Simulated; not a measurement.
## LiBr (model cell, started as zinc blende): heat capacity C_V against temperature, fitted and tested on a withheld row

System: LiBr (model cell, started as zinc blende), 1 Li and 1 Br in the cell, space group F-43m. Cell as run: a = 4.107, b = 4.107, c = 4.107 Å, angles 60.0, 60.0, 60.0°, 2 atoms. From the study “LiBr (model cell, started as zinc blende): phonons and vibrational spectra”.

Method: DFT PBEsol, scalar-relativistic, plane waves, PAW; PAW set soft_1. Settings shared by all rows: cutoff 420 eV, 8×8×8 k-mesh, 4×4×4 q-mesh, fixed occupations, PAW set soft 1. The program's warnings: phonon interpolation lacks quadrupole term. Without the field, the optical modes at Γ form one degenerate level at 291 cm⁻¹. With the macroscopic field of the longitudinal modes the top of the zone-centre spectrum lies at 377 cm⁻¹, against 291 cm⁻¹ without it. The starting cell was built on a prototype and not taken from a measurement, so the phase need not exist. These are harmonic frequencies at zero temperature: anharmonic shifts, linewidths and thermal expansion are left out.

Harmonic thermodynamic functions per atom, from the density of states. Interpolated from a 4×4×4 q mesh.

Computed values, one withheld:

| temperature (K) | heat capacity C_V (J/mol-atom/K) |
| --- | --- |
| 0 | 0.00 |
| 50 | 9.20 |
| 100 | 14.39 |
| 200 | 20.53 |
| 300 | 22.72 |
| 400 | 23.64 |
| 500 | 24.09 |
| 600 | ? |
| 700 | 24.50 |
| 800 | 24.60 |
| 900 | 24.67 |
| 1000 | 24.72 |

What heat capacity C_V should the row at temperature = 600 K hold? Fit a suitable law to the other rows.

**Law.** At high temperature the harmonic heat capacity approaches 3R as C_V = 3R (1 − Θ²/20T² + b/T⁴), a parabola in 1/T², with Θ the second-moment Debye temperature. Only rows above 0.85 × 3R are used. In symbols, C_V = c0 + c1 w + c2 w², w = 10⁴/T², with heat capacity C_V in J/mol-atom/K.

**Fit.** Least squares on 7 rows gives c0 = 24.9366, c1 = -21.797 and c2 = 16.6322.

| temperature (K) | w | computed | fit | computed − fit |
| --- | --- | --- | --- | --- |
| 300 | 0.11111 | 22.72 | 22.720 | 0.000 |
| 400 | 0.0625 | 23.64 | 23.639 | 0.001 |
| 500 | 0.04 | 24.09 | 24.091 | -0.001 |
| 700 | 0.020408 | 24.50 | 24.499 | 0.001 |
| 800 | 0.015625 | 24.60 | 24.600 | 0.000 |
| 900 | 0.012346 | 24.67 | 24.670 | 0.000 |
| 1000 | 0.01 | 24.72 | 24.720 | 0.000 |

The intercept, 24.94, stands against 3R = 24.94 J/(mol K). From the linear term, Θ = √(−20 × 10⁴ c1 / c0) = 418 K.

**Prediction.** At temperature = 600 K, w = 0.027778, so the law predicts 24.344 J/mol-atom/K. The computed value is 24.34 J/mol-atom/K, within one unit of its last digit of the prediction. The row lies between fitted rows, so this is an interpolation. The miss is of the size of the rounding of the printed values.

Run time: 38 s on 4 threads of Arm Neoverse V2, shared host (DFPT phonons, PBEsol, LiBr, 2 atoms, k-mesh 8×8×8, cutoff 420 eV, q-mesh 4×4×4).

[Hosts, paths, dates, database ids (printed as entryN), source tags and the programs' standing remarks are cut or masked in the printed files.]
